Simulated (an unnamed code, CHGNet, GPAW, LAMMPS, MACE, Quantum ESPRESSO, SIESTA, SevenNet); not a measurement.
# SIESTA on glassy 55SiO2-9Al2O3-9FeO-9MgO-14CaO-5Na2O (mol %) (63 atoms): settings against a plane-wave reference, part 2 of 2

Aim: run glassy 55SiO2-9Al2O3-9FeO-9MgO-14CaO-5Na2O (mol %) (63 atoms) in SIESTA and see how near its forces come to a plane-wave reference.

Program: SIESTA 5.4.2; the method stands at each step. Banners, paths, timers and routine set-up lines are dropped from the logs unmarked, and long logs keep their key lines alone; longer cuts are marked. The potentials were converted by us to PSML.

So far. Step 2 (PBE, DZP, shift 0.01 Ry, mesh 500 Ry): Forces lie 25 % from the reference's; the SCF took 67 steps. Step 3 (revPBE, PBE potentials, DZP, shift 0.01 Ry, mesh 500 Ry): Against the first run (25 %), the force difference from the reference is 25 %; the model has changed, so this is no error of the program alone.

**4. PBE, DZP, shift 0.04 Ry, mesh 500 Ry**

Method: Kohn-Sham DFT, PBE, PseudoDojo 0.4.1 norm-conserving pseudopotentials (converted to PSML), numerical atomic orbitals (DZP), diagonalisation.

Input file input.fdf:

```
SystemLabel cell
NumberOfAtoms 63
NumberOfSpecies 7
%block ChemicalSpeciesLabel
  1 14 Si
  2 13 Al
  3 26 Fe
  4 12 Mg
  5 20 Ca
  6 11 Na
  7 8 O
%endblock ChemicalSpeciesLabel
LatticeConstant 1.0 Ang
%block LatticeVectors
  9.29724 0.00000 0.00000
  0.00000 9.29724 0.00000
  0.00000 0.00000 9.29724
%endblock LatticeVectors
PAO.BasisSize DZP
PAO.EnergyShift 0.04 Ry
XC.Functional GGA
XC.Authors PBE
MeshCutoff 500 Ry
%block kgrid_Monkhorst_Pack
  1 0 0 0.0
  0 1 0 0.0
  0 0 1 0.0
%endblock kgrid_Monkhorst_Pack
SolutionMethod diagon
OccupationFunction FD
ElectronicTemperature 580 K
SCF.Mixer.Method Pulay
SCF.Mixer.Weight 0.05
SCF.Mixer.History 8
SCF.Mix Hamiltonian
MaxSCFIterations 300
SCF.DM.Tolerance 1e-04
SCF.H.Tolerance 1.0e-3 eV
Spin polarized
%block DM.InitSpin
  17 -4.0
  18 -4.0
%endblock DM.InitSpin
WriteForces T
Write.HirshfeldPop T
Write.VoronoiPop T
Write.DM F
Write.H F
XML.Write F
AtomicCoordinatesFormat Fractional
%block AtomicCoordinatesAndAtomicSpecies
[... 63 atom lines left out: the same atoms as in the first run ...]
%endblock AtomicCoordinatesAndAtomicSpecies
```

Command:

```bash
> OMP_NUM_THREADS=1 mpirun -np 2 siesta < input.fdf > output.txt
```

Numbers of over 12 decimals in the logs are rounded to 6 here.

The log of the run:

```text
Version         : 5.4.2
reinit: System Name:
reinit: System Label: cell
NOTE on units for spin output:
{S} is the spin magnetic moment, in units of the Bohr magneton,
assuming a g-factor for the electron spin of exactly 2.
The spin magnetic moment is then numerically equal to the charge inbalance,
in units of electrons, between the spin-up and -down channels.
initatom: Reading input for the pseudopotentials and atomic orbitals ----------
Species number:   1 Atomic number:   14 Label: Si
Species number:   2 Atomic number:   13 Label: Al
Species number:   3 Atomic number:   26 Label: Fe
Species number:   4 Atomic number:   12 Label: Mg
Species number:   5 Atomic number:   20 Label: Ca
Species number:   6 Atomic number:   11 Label: Na
Species number:   7 Atomic number:    8 Label: O
[... lines left out ...]
SCF Convergence by DM+H criterion
[... lines left out ...]
SCF cycle converged after 72 iterations
[... lines left out ...]
   Max    3.539587
[... lines left out ...]
   Max    3.539587    constrained
Stress tensor Voigt[x,y,z,yz,xz,xy] (kbar):       60.72       64.35       67.71      -19.33        3.90        5.65
[... lines left out ...]
siesta: FreeEng =    -34428.739914
[... lines left out ...]
siesta:         Fermi =      -2.477288
[... lines left out ...]
siesta:         -64.26150252        -91.20875597  kBar
[... lines left out ...]
Hirshfeld Atomic Populations:
Atom #   charge [q] valence [e]      Sz [e]  Species
     1     0.172205    3.827795   -0.000149  Si
     2     0.280691    3.719309   -0.000006  Si
     3     0.207207    3.792793   -0.004750  Si
[...]
13     0.150338    2.849662    0.000082  Al
    14     0.117289    2.882711   -0.009894  Al
    15     0.165585    2.834415   -0.014268  Al
[...]
17     0.559383   15.440617   -3.752552  Fe
    18     0.511190   15.488810   -3.708354  Fe
    19     0.324061    9.675939   -0.002500  Mg
    20     0.366585    9.633415   -0.003788  Mg
    21     0.485950    9.514050   -0.000031  Ca
    22     0.442799    9.557201    0.000371  Ca
    23     0.387385    9.612615    0.000644  Ca
    24     0.198734    8.801266    0.017769  Na
    25     0.162855    8.837145    0.003879  Na
    26    -0.080526    6.080526   -0.034178  O
    27    -0.139451    6.139451    0.000366  O
    28    -0.135846    6.135846    0.002351  O
[...]
-------------------------------------------
 Total    -0.000064               -8.000000
Voronoi Atomic Populations:
Atom #   charge [q] valence [e]      Sz [e]  Species
[...]
11     0.467777    3.532223   -0.007531  Si
    12     0.430396    3.569604   -0.003151  Si
[...]
15     0.329836    2.670164   -0.010120  Al
    16     0.336212    2.663788    0.002491  Al
    17     0.682685   15.317315   -3.764205  Fe
    18     0.631394   15.368606   -3.729846  Fe
    19     0.450806    9.549194    0.000594  Mg
    20     0.492362    9.507638   -0.000172  Mg
    21     0.537900    9.462100    0.004543  Ca
    22     0.500333    9.499667    0.000265  Ca
    23     0.425142    9.574858    0.000439  Ca
    24     0.283517    8.716483    0.023193  Na
    25     0.226839    8.773161    0.004747  Na
[...]
62    -0.320475    6.320475   -0.048291  O
    63    -0.263064    6.263064   -0.020374  O
-------------------------------------------
 Total    -0.000064               -8.000000
```

Numbers from this run, and their distance from the reference:

| Item | Value |
| --- | --- |
| r.m.s. force component | 1.14 eV/Å |
| r.m.s. difference of force components | 322 meV/Å |
| longest difference of force vectors | 1506 meV/Å |
| force difference over r.m.s. force | 32.32 % |
| slope of forces against the reference's | 1.103 |
| correlation of force components | 0.9635 |
| gap (highest filled to lowest empty level) | 0.4732 eV |
| gap difference | 0.0568 eV |
| pressure | -6.426 GPa |
| pressure difference | -9.548 GPa |

This is a coarse setting, run to see what it loses.

Against the first run (25 %), the force difference from the reference is 32 %.

**5. Side by side**

Differences are against the plane-wave reference, forces as r.m.s. over components; share is that over the reference's r.m.s. force, slope the least-squares factor from reference forces to these. Total energies of different programs have different zeros and aren't compared.

```csv
run,"Δ force, r.m.s. (meV/Å)",share (%),slope,Δ pressure (GPa),Δ gap (eV),cores
reference,-,-,-,-,-,4
"SIESTA PBE, DZP, shift 0.01 Ry, mesh 500 Ry",250,25.1,1.100,2.46,-0.0664,4
"SIESTA revPBE, PBE potentials, DZP, shift 0.01 Ry, mesh 500 Ry",249,25.0,1.103,4.11,-0.043,4
"SIESTA PBE, DZP, shift 0.04 Ry, mesh 500 Ry (coarse)",322,32.3,1.103,-9.55,0.0568,2
```

Rows marked coarse were listed beforehand as settings not expected to be converged; some can still land near the reference.

Mean charges by element (e), by run and scheme:

```
                                                           run     scheme     Si     Al     Fe     Mg     Ca     Na
                                                     reference     Löwdin  +1.69  +1.22  +1.22  +1.65  +1.79  +0.82
                   SIESTA PBE, DZP, shift 0.01 Ry, mesh 500 Ry  Hirshfeld  +0.38  +0.31  +0.50  +0.43  +0.51  +0.28
SIESTA revPBE, PBE potentials, DZP, shift 0.01 Ry, mesh 500 Ry  Hirshfeld  +0.38  +0.32  +0.51  +0.43  +0.51  +0.28
```

The reference's Löwdin charges lack the electrons that the projection spills, 0.069 e an atom on average.

**6. Results**

```json
{
 "nearest in forces": "a tie at 25 % of 2 runs: SIESTA PBE, DZP, shift 0.01 Ry, mesh 500 Ry; SIESTA revPBE, PBE potentials, DZP, shift 0.01 Ry, mesh 500 Ry"
}
```

**Reading.** The PBE run in local orbitals, coarse settings apart, differs by 25 % (SIESTA PBE, DZP, shift 0.01 Ry, mesh 500 Ry); basis, grid and potentials can all enter. Rows with another functional or a dispersion term differ by 25 % (SIESTA revPBE, PBE potentials, DZP, shift 0.01 Ry, mesh 500 Ry), which mixes the change of model with differences of basis and potentials, some of them made for another functional. SIESTA revPBE, PBE potentials, DZP, shift 0.01 Ry, mesh 500 Ry needed 72 SCF steps. Runs with settings chosen to be coarse differ by 32 % (SIESTA PBE, DZP, shift 0.04 Ry, mesh 500 Ry), their programs' other errors included. SIESTA PBE, DZP, shift 0.04 Ry, mesh 500 Ry stiffens the forces by a factor of 1.10 while following their directions (correlation 0.963); the slopes of the 3 SIESTA runs lie between 1.10 and 1.10. At the same functional, gaps differ from the reference's 0.416 eV by between -0.07 and +0.06 eV. In pressure, SIESTA PBE, DZP, shift 0.04 Ry, mesh 500 Ry misses by -9.5 GPa, at the same functional. Charges hang on scheme and program or settings: among these rows the mean for Si runs from +0.38 to +1.69 e. In the spin-polarised runs the search for a state of lower energy was switched off. The quench rate of 1000 K/ps is many orders above laboratory rates, so the cell is likely richer in defects and strain than a real sample. The network of bonds at the start is that of the classical potential that made the cell, and needn't be the one that DFT or experiment would give. The run was spin polarised, started with 2 parallel moments, ending at -8.0 μB in the cell; that starting order needn't be the real material's, and it bears on forces, charges and levels. With open d shells in the cell, the gap can be one between d levels of these ions, not the gap of the host. Without a Hubbard term or exact exchange, open shells on Fe are likely too delocalised. The electronic-structure runs sample only Γ, in a cell whose shortest periodic width is 9 Å.

[Also dropped from logs without a mark: logging warnings of Python, and SIESTA's first energy breakdown and zero terms.]

[Logs are printed without paths, hosts, clocks, repeated set-up lines and the standing remarks that a program may print on its own settings, such as how far it seeks lower states.]

[Hosts, paths, dates, database ids (printed as entryN), source tags and the programs' standing remarks are cut or masked in the printed files.]

[This study's Quantum ESPRESSO runs used version 7.5.]
